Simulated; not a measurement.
## Bands, cutoff and cost in G0W0 for CuBiPbS3 (Aikinite)

Aim: see how the G0W0 gap of CuBiPbS3 (Aikinite) on r2SCAN moves with empty bands and screening cutoff, and what each rung costs.

Program: an electronic-structure code. Level of theory: G0W0 on r2SCAN, plane waves, PAW. Results are calculated unless marked as measured.

In doubt: one-shot GW on d or f shells is unsure, so the values of those runs are not to be relied on.

## Step 1: The starting structure

Symmetry: Pnma, No. 62, orthorhombic system. Conventional cell: a = 11.638 Å, b = 4.039 Å, c = 11.319 Å, α = 90.00°, β = 90.00°, γ = 90.00°. Cu has 4 S at 2.31 to 2.40 Å nearest. Nearest to Bi lie 6 S at 2.66 to 3.16 Å. Pb has 7 S at 2.89 to 3.26 Å and 2 Cu at 3.29 Å nearest. Nearest to S lie 2 Cu at 2.35 Å and 1 Bi at 2.66 Å and 2 Pb at 2.99 Å. Nearest to S lie 1 Cu at 2.31 Å and 3 Pb at 2.89 to 2.99 Å and 2 Bi at 2.95 Å. Nearest to S lie 1 Cu at 2.40 Å and 3 Bi at 2.76 to 3.16 Å and 2 Pb at 3.26 Å. Farther neighbours and most contacts between anions are not listed.

The cell and positions come from the Crystallography Open Database and are kept as given unless a step says otherwise. Spin-orbit coupling is left out unless a step names it.

## Step 2: 707 empty bands, screening to 70 eV

Now the one-shot GW correction: screening in the RPA, then the self-energy of the levels asked for. This step takes hard PAW files.

The input, input.yaml:

```yaml
crystal:
  lattice:
    - [11.638, 0.0, 0.0]
    - [0.0, 4.039, 0.0]
    - [0.0, 0.0, 11.319]
  atoms:
    - { symbol: Cu, position: [0.2338, 0.25, 0.2085] }
    - { symbol: Cu, position: [0.2662, 0.75, 0.7085] }
    - { symbol: Cu, position: [0.7338, 0.25, 0.2915] }
    - { symbol: Cu, position: [0.7662, 0.75, 0.7915] }
    - { symbol: Bi, position: [0.0189, 0.25, 0.6827] }
    - { symbol: Bi, position: [0.4811, 0.75, 0.1827] }
    - { symbol: Bi, position: [0.5189, 0.25, 0.8173] }
    - { symbol: Bi, position: [0.9811, 0.75, 0.3173] }
    - { symbol: Pb, position: [0.8329, 0.25, 0.0105] }
    - { symbol: Pb, position: [0.6671, 0.75, 0.5105] }
    - { symbol: Pb, position: [0.3329, 0.25, 0.4895] }
    - { symbol: Pb, position: [0.1671, 0.75, 0.9895] }
    - { symbol: S, position: [0.716, 0.25, 0.6986] }
    - { symbol: S, position: [0.784, 0.75, 0.1986] }
    - { symbol: S, position: [0.216, 0.25, 0.8014] }
    - { symbol: S, position: [0.284, 0.75, 0.3014] }
    - { symbol: S, position: [0.0467, 0.25, 0.14] }
    - { symbol: S, position: [0.4533, 0.75, 0.64] }
    - { symbol: S, position: [0.5467, 0.25, 0.36] }
    - { symbol: S, position: [0.9533, 0.75, 0.86] }
    - { symbol: S, position: [0.3775, 0.25, 0.0559] }
    - { symbol: S, position: [0.1225, 0.75, 0.5559] }
    - { symbol: S, position: [0.8775, 0.25, 0.4441] }
    - { symbol: S, position: [0.6225, 0.75, 0.9441] }
kpoints:
  mp_grid: { grid: [2, 4, 2] }
hamiltonian:
  xc: r2scan
  pseudopotentials: { kind: paw, source: dft }
scf:
  occupations: { method: fixed }
gw:
  n_empty_bands: 707
  ecut_chi: 70.0
  qp_bands: [v4, c4]
  qp_kpoints: band_edges
  screening: { model: contour_deformation }
```

Started as:

```console
$ dft run input.yaml --threads 16 --pin off --max-ram 82944MiB --backend cuda --events-out ev --progress --plain --runs-dir out --devices 1 --max-vram 78GiB
```

Numbers of over 12 decimals in the logs are rounded to 6 here.

Log:

```text
GPUs: using 1 of 1 available (devices: 1).
Engine: dft, aarch64-unknown-linux-gnu
Pseudopotentials: kind: paw
Pseudopotential: Cu, paw, valence charge 19, recommended cutoff 700 eV (normal), Cu.paw
Pseudopotential: Bi, paw, valence charge 23, recommended cutoff 500 eV (normal), Bi.paw
Pseudopotential: Pb, paw, valence charge 22, recommended cutoff 580 eV (normal), Pb.paw
Pseudopotential: S, paw, valence charge 6, recommended cutoff 510 eV (normal), S.paw
Functional definition: r2SCAN
  parameter k0 = 0.174
  parameter k1 = 0.065
  parameter a1 = 4.9479
  exchange = r2scan_x(k0 = k0, k1 = k1, a1 = a1)
  correlation = r2scan_c
[...]
Crystal: 24 atoms, lattice volume = 532.060 Å³
Basis set: ecut = 700 eV, 22375 PW (Γ), exchange–correlation on 480×160×480 points (64 copies of the dense FFT grid, shifted against one another)
Bands: 197, of which v1, the nominal top of the filled ones, is band 164 counted from 1 (163 counted from 0)
Symmetry: 8 space group operations
Space group: Pnma (ITA 62), of the structure as read, at distance tolerance 8.1e-5 Å
k-points: 12 of 16
Non-local potential: Cu, projectors of the file, l = 0: 3, l = 1: 3, l = 2: 3, l = 3: 1, l = 4: 1
Non-local potential: Bi, projectors of the file, l = 0: 3, l = 1: 3, l = 2: 3, l = 3: 2
Non-local potential: Pb, projectors of the file, l = 0: 3, l = 1: 3, l = 2: 3, l = 3: 2
Non-local potential: S, projectors of the file, l = 0: 2, l = 1: 2, l = 2: 2
PAW form: soft (Blöchl's): semilocal exchange-correlation on the pseudo side does not see the compensation charge
PAW frozen core: Cu, regenerated for the run's functional (the file was generated under x = pbe(κ = 0.804, μ = 0.219515), c = pbe(β = 0.066725))
PAW frozen core: Bi, regenerated for the run's functional (the file was generated under x = pbe(κ = 0.804, μ = 0.219515), c = pbe(β = 0.066725))
PAW frozen core: Pb, regenerated for the run's functional (the file was generated under x = pbe(κ = 0.804, μ = 0.219515), c = pbe(β = 0.066725))
PAW frozen core: S, regenerated for the run's functional (the file was generated under x = pbe(κ = 0.804, μ = 0.219515), c = pbe(β = 0.066725))
PAW one-centre angular grid: Cu, 590 points (default); XC on 160 Gauss nodes
PAW one-centre angular grid: Bi, 590 points (default); XC on 241 of its mesh's 495 points in the sphere
PAW one-centre angular grid: Pb, 590 points (default); XC on 219 of its mesh's 545 points in the sphere
[...]
Initial density: superposition of atomic densities (chi_scale 0.1, normalization cell, long waves kept (reshape's long-wave potential 0.21 eV rms))
Initial wavefunctions: pseudopotential atomic-orbital guess
[...]
Functional: x = r2scan, c = r2scan; τ floored in thin density (d = 2e-4 eV/Å³)
SCF iter   1: F=—  HF=-162973.497312 eV  |F-HF|=—  |Δ(HF+E_count)|=         —  Δρ=4.95e-2  dr2=2.34e1  dr2_τ=3.66e-1  ethr=3.10e-3  ⟨swp⟩=5.0  Hψ=7442  notcnv=0  defer=330
preconditioner: auto → Resta (q_TF=auto, 2.517 Å⁻¹)  ε∞=3.8  [insulator: Δε(μ)=1.536 eV  Ē_g=14.575 eV  n_scr=150 (ndim 8)  ℏωp=24.5 eV  f_vac=0.014  ε∞_Penn≈3.8]
SCF iter   2: F=—  HF=-162969.709075 eV  |F-HF|=—  |Δ(HF+E_count)|=    3.79e0  Δρ=4.50e-2  dr2=7.82e0  dr2_τ=4.57e-1  ethr=3.10e-3  ⟨swp⟩=3.0  Hψ=4723  notcnv=0  defer=350
SCF iter   3: F=—  HF=-162969.161143 eV  |F-HF|=—  |Δ(HF+E_count)|=   5.48e-1  Δρ=2.94e-2  dr2=4.88e0  dr2_τ=1.62e-1  ethr=2.39e-3  ⟨swp⟩=2.0  Hψ=4674  notcnv=0  defer=318
SCF iter   4: F=—  HF=-162968.367500 eV  |F-HF|=—  |Δ(HF+E_count)|=   7.94e-1  Δρ=7.19e-3  dr2=2.99e-1  dr2_τ=1.40e-2  ethr=1.49e-3  ⟨swp⟩=2.0  Hψ=3095  notcnv=0  defer=335
SCF iter   5: F=—  HF=-162968.390198 eV  |F-HF|=—  |Δ(HF+E_count)|=   2.27e-2  Δρ=1.62e-3  dr2=1.99e-2  dr2_τ=3.27e-3  ethr=9.12e-5  ⟨swp⟩=2.3  Hψ=3408  notcnv=0  defer=366
SCF iter   6: F=—  HF=-162968.392273 eV  |F-HF|=—  |Δ(HF+E_count)|=   2.07e-3  Δρ=7.01e-4  dr2=2.81e-3  dr2_τ=1.34e-4  ethr=6.06e-6  ⟨swp⟩=2.2  Hψ=3070  notcnv=0  defer=368
[...]
SCF iter  10: F=—  HF=-162968.392919 eV  |F-HF|=—  |Δ(HF+E_count)|=   1.81e-7  Δρ=4.68e-6  dr2=1.41e-7  dr2_τ=1.63e-8  ethr=7.22e-10  ⟨swp⟩=2.0  Hψ=2884  notcnv=0  defer=317
[...]
SCF 1 converged in 12 iterations: F = -162968.392919 eV  dr2 = 8.56e-10
[...]
SCF converged after 12 iterations
[...]
4   168     11.9453   -10.0239    -3.2092   -13.4893  0.7777    12.2027    12.2015  root
     5   161      9.4014   -33.6993     5.6012   -28.0865  0.6760     9.3898     9.3898  root
     5   162      9.4014   -33.6993     5.6012   -28.0865  0.6760     9.3898     9.3898  root
     5   163      9.4640   -30.9584     4.9378   -26.0163  0.6905     9.4596     9.4596  root
     5   164      9.4640   -30.9584     4.9378   -26.0163  0.6905     9.4596     9.4596  root
     5   165     11.5080   -10.3990    -3.0626   -13.6655  0.7831    11.7125    11.7120  root
     5   166     11.5080   -10.3990    -3.0626   -13.6655  0.7831    11.7125    11.7120  root
     5   167     11.9224   -10.4177    -3.0235   -13.6991  0.7791    12.1814    12.1803  root
     5   168     11.9224   -10.4177    -3.0235   -13.6991  0.7791    12.1814    12.1803  root
     6   161      9.8819   -29.4426     4.3222   -25.1414  0.7049     9.9029     9.9029  root
     6   162      9.8819   -29.4426     4.3222   -25.1414  0.7049     9.9029     9.9029  root
     6   163     10.0587   -29.4089     4.1453   -25.2884  0.7101    10.0835    10.0836  root
     6   164     10.0587   -29.4089     4.1453   -25.2884  0.7101    10.0835    10.0836  root
     6   165     11.5651   -11.3892    -2.8745   -14.4963  0.7785    11.7985    11.7977  root
     6   166     11.5651   -11.3892    -2.8745   -14.4963  0.7785    11.7985    11.7977  root
     6   167     11.5996   -10.6608    -3.0792   -13.9765  0.7806    11.8369    11.8361  root
     6   168     11.5996   -10.6608    -3.0792   -13.9765  0.7806    11.8369    11.8361  root
     7   161      9.9268   -32.2815     4.8035   -27.4979  0.6971     9.9467     9.9467  root
     7   162      9.9268   -32.2815     4.8035   -27.4979  0.6971     9.9467     9.9467  root
     7   163      9.9438   -30.0960     4.4486   -25.6675  0.7039     9.9638     9.9638  root
     7   164      9.9438   -30.0960     4.4486   -25.6675  0.7039     9.9638     9.9638  root
     7   165     11.4416   -11.0811    -2.8673   -14.1747  0.7791    11.6687    11.6679  root
     7   166     11.4416   -11.0811    -2.8673   -14.1747  0.7791    11.6687    11.6679  root
     7   167     12.0946   -10.2812    -3.1561   -13.6803  0.7756    12.3389    12.3377  root
[...]
11   161      9.4228   -33.0017     5.3924   -27.6045  0.6809     9.4181     9.4181  root
    11   162      9.4228   -33.0017     5.3924   -27.6045  0.6809     9.4181     9.4181  root
    11   163      9.4228   -33.0017     5.3924   -27.6045  0.6809     9.4181     9.4181  root
    11   164      9.4228   -33.0017     5.3924   -27.6045  0.6809     9.4181     9.4181  root
    11   165     11.9803   -10.1184    -3.1859   -13.5361  0.7781    12.2130    12.2120  root
    11   166     11.9803   -10.1184    -3.1859   -13.5361  0.7781    12.2130    12.2120  root
    11   167     11.9803   -10.1184    -3.1859   -13.5361  0.7781    12.2130    12.2120  root
    11   168     11.9803   -10.1184    -3.1859   -13.5361  0.7781    12.2130    12.2120  root
```

The job ended after 78 s (1 × NVIDIA GB200 (shared by 2 runs) with 16 threads of Arm Neoverse V2, shared host; peak memory 14 GiB).

In the SCF lines HF is the Harris–Foulkes energy and dr2 the Hartree energy of the density residual, in eV; the loop may stop once dr2 is under the threshold and the program's other checks hold. Hψ counts applications of the Hamiltonian.

Numbers from this step:

- bands summed: 871
- RPA ε∞ on this mesh (eigenvalues): 12.06, 13.17, 13.47
- plane waves in the screening matrix: 721
- q-points in the mesh: 16
- G0W0 gap on the mesh: 1.014 eV
- k of the valence top: 0, 0, -0.5
- k of the conduction bottom: 0, 0.25, 0
- starting gap on the mesh: 0.8598 eV
- Z at the valence top: 0.7107
- Z at the conduction bottom: 0.7858
- least direct G0W0 gap on the computed points: 1.118 eV

The gap on the mesh goes from 0.86 eV to 1.01 eV, a correction of +0.15 eV. Between the two edge states, bare exchange in place of the xc potential would open the gap by 7.38 eV, and correlation takes back 7.23 eV.

## Step 3: 1588 empty bands, screening to 120 eV

Another rung: the empty bands reach about as high as the screening cutoff, so the two stay in balance.

Edit input.yaml of step 2 so:

```diff
@@ -38,4 +38,4 @@
 gw:
-  n_empty_bands: 707
-  ecut_chi: 70.0
+  n_empty_bands: 1588
+  ecut_chi: 120.0
   qp_bands: [v4, c4]
```

Log:

```text
GPUs: using 1 of 1 available (devices: 1).
[...]
Crystal: 24 atoms, lattice volume = 532.060 Å³
Basis set: ecut = 700 eV, 22375 PW (Γ), exchange–correlation on 480×160×480 points (64 copies of the dense FFT grid, shifted against one another)
Bands: 197, of which v1, the nominal top of the filled ones, is band 164 counted from 1 (163 counted from 0)
Symmetry: 8 space group operations
[...]
k-points: 12 of 16
[...]
SCF iter   1: F=—  HF=-162973.497312 eV  |F-HF|=—  |Δ(HF+E_count)|=         —  Δρ=4.95e-2  dr2=2.34e1  dr2_τ=3.66e-1  ethr=3.10e-3  ⟨swp⟩=5.0  Hψ=7442  notcnv=0  defer=330
[...]
SCF iter   6: F=—  HF=-162968.392273 eV  |F-HF|=—  |Δ(HF+E_count)|=   2.07e-3  Δρ=7.01e-4  dr2=2.81e-3  dr2_τ=1.34e-4  ethr=6.06e-6  ⟨swp⟩=2.2  Hψ=3070  notcnv=0  defer=368
[...]
SCF iter  10: F=—  HF=-162968.392919 eV  |F-HF|=—  |Δ(HF+E_count)|=   1.81e-7  Δρ=4.68e-6  dr2=1.41e-7  dr2_τ=1.63e-8  ethr=7.22e-10  ⟨swp⟩=2.0  Hψ=2884  notcnv=0  defer=317
[...]
SCF 1 converged in 12 iterations: F = -162968.392919 eV  dr2 = 8.56e-10
[...]
SCF converged after 12 iterations
[...]
4   168     11.9453   -10.0239    -3.4253   -13.4893  0.7759    11.9855    11.9854  root
     5   161      9.4014   -33.6993     5.6367   -28.0865  0.6725     9.4253     9.4254  root
     5   162      9.4014   -33.6993     5.6367   -28.0865  0.6725     9.4253     9.4254  root
     5   163      9.4640   -30.9584     4.9304   -26.0163  0.6870     9.4523     9.4523  root
     5   164      9.4640   -30.9584     4.9304   -26.0163  0.6870     9.4523     9.4523  root
     5   165     11.5080   -10.3990    -3.2653   -13.6655  0.7812    11.5092    11.5092  root
     5   166     11.5080   -10.3990    -3.2653   -13.6655  0.7812    11.5092    11.5092  root
     5   167     11.9224   -10.4177    -3.2288   -13.6991  0.7774    11.9750    11.9750  root
[...]
11   165     11.9803   -10.1184    -3.3951   -13.5361  0.7761    12.0029    12.0029  root
    11   166     11.9803   -10.1184    -3.3951   -13.5361  0.7761    12.0029    12.0029  root
    11   167     11.9803   -10.1184    -3.3951   -13.5361  0.7761    12.0029    12.0029  root
    11   168     11.9803   -10.1184    -3.3951   -13.5361  0.7761    12.0029    12.0029  root
```

It took 3.6 min on 1 × NVIDIA GB200 (shared by 2 runs) with 16 threads; peak memory 21 GiB; 9 min of CPU time.

Numbers from this step:

- bands summed: 1752
- RPA ε∞ on this mesh (eigenvalues): 12.04, 13.12, 13.43
- plane waves in the screening matrix: 1587
- q-points in the mesh: 16
- G0W0 gap on the mesh: 0.8660 eV
- k of the valence top: 0, 0, -0.5
- k of the conduction bottom: 0, 0.25, 0
- starting gap on the mesh: 0.8598 eV
- Z at the valence top: 0.7070
- Z at the conduction bottom: 0.7843
- least direct G0W0 gap on the computed points: 0.9555 eV

Against the run with 2×4×2 mesh, 707 empty bands, screening to 70 eV, hard PAW files, the gap moves by −0.15 eV.

## Step 4: 2917 empty bands, screening to 180 eV

Edit input.yaml of step 3 so:

```diff
@@ -38,4 +38,4 @@
 gw:
-  n_empty_bands: 1588
-  ecut_chi: 120.0
+  n_empty_bands: 2917
+  ecut_chi: 180.0
   qp_bands: [v4, c4]
```

Log:

```text
GPUs: using 1 of 1 available (devices: 1).
[...]
Crystal: 24 atoms, lattice volume = 532.060 Å³
Basis set: ecut = 700 eV, 22375 PW (Γ), exchange–correlation on 480×160×480 points (64 copies of the dense FFT grid, shifted against one another)
Bands: 197, of which v1, the nominal top of the filled ones, is band 164 counted from 1 (163 counted from 0)
Symmetry: 8 space group operations
[...]
k-points: 12 of 16
[...]
5   167     11.9224   -10.4177    -3.3251   -13.6991  0.7768    11.8787    11.8787  root
     5   168     11.9224   -10.4177    -3.3251   -13.6991  0.7768    11.8787    11.8787  root
[...]
11   165     11.9803   -10.1184    -3.4974   -13.5361  0.7755    11.9006    11.9005  root
    11   166     11.9803   -10.1184    -3.4974   -13.5361  0.7755    11.9006    11.9005  root
    11   167     11.9803   -10.1184    -3.4974   -13.5361  0.7755    11.9006    11.9005  root
    11   168     11.9803   -10.1184    -3.4974   -13.5361  0.7755    11.9006    11.9005  root
[key lines of the parts left out:]
SCF converged after 12 iterations
```

Elapsed: 8.4 min, on 1 × NVIDIA GB200 (shared by 2 runs) with 16 threads; peak memory 35 GiB.

Numbers from this step:

```
bands summed                                 : 3081
RPA ε∞ on this mesh (eigenvalues)            : 12.03, 13.11, 13.41
plane waves in the screening matrix          : 2953
G0W0 gap on the mesh                         : 0.8560 eV
k of the valence top                         : 0, 0, -0.5
k of the conduction bottom                   : 0, 0.25, 0
starting gap on the mesh                     : 0.8598 eV
least direct G0W0 gap on the computed points : 0.9383 eV
```

Against the run with 2×4×2 mesh, 1588 empty bands, screening to 120 eV, hard PAW files, the gap moves by −0.010 eV.

[end of part 1 of 2]

[Paths, hosts, dates, memory and timing lines, banners, echoed tables and standing remarks are left out of the program output.]

[Logs are printed without paths, hosts, clocks, repeated set-up lines and the standing remarks that a program may print on its own settings, such as how far it seeks lower states.]

[Runs of the session that timed out or met a known fault of the program may be left out.]

[Cells called generated may have been cut or substituted from an entry of the Crystallography Open Database or the Materials Project.]

[Hosts, paths, dates, database ids (printed as entryN), source tags and the programs' standing remarks are cut or masked in the printed files.]
